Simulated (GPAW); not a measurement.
Computed results, one entry a study.

```
2H-VSeTe monolayer: work function by functional and basis
1.0
     3.47424    0.00000    0.00000
    -1.73712    3.00878    0.00000
     0.00000    0.00000   21.33870
Te V Se
1 1 1
Direct
  0.33333 0.66667 0.42177
  0.00000 0.00000 0.50795
  0.33333 0.66667 0.57823
# method: GPAW, PAW setups; slab in vacuum (and 2 further levels or steps)
# program: GPAW 26.7.0
# settings of one run: mode pw, cutoff 400 eV, PBE, k mesh (9, 9), fermi-dirac smearing, smearing width 0.05 eV, nbands 160, dipole on, probe 6.8 Å, vac 9 Å, collinear spin, starting moments 0 1 0 μB
# cost: 10 runs, 17 min in all on 1 thread of Intel Xeon Platinum 8488C (Sapphire Rapids), shared host (the runs of this entry)
# notes: The relaxation of atoms and cell ran in a fully periodic cell without the dipole layer, so the atoms of this polar layer felt a small spurious field. One magnetic start was tried; another order may lie lower. The layer’s cell and atoms come from the relaxation; spin-orbit coupling and temperature are left out.
# work function, upper and lower face: 5.312 and 4.835 eV
# dipole along the normal: -0.0277 e Å
```

[Logs are printed without paths, hosts, clocks, repeated set-up lines and the standing remarks that a program may print on its own settings, such as how far it seeks lower states.]

[Hosts, paths, dates, database ids (printed as entryN), source tags and the programs' standing remarks are cut or masked in the printed files.]
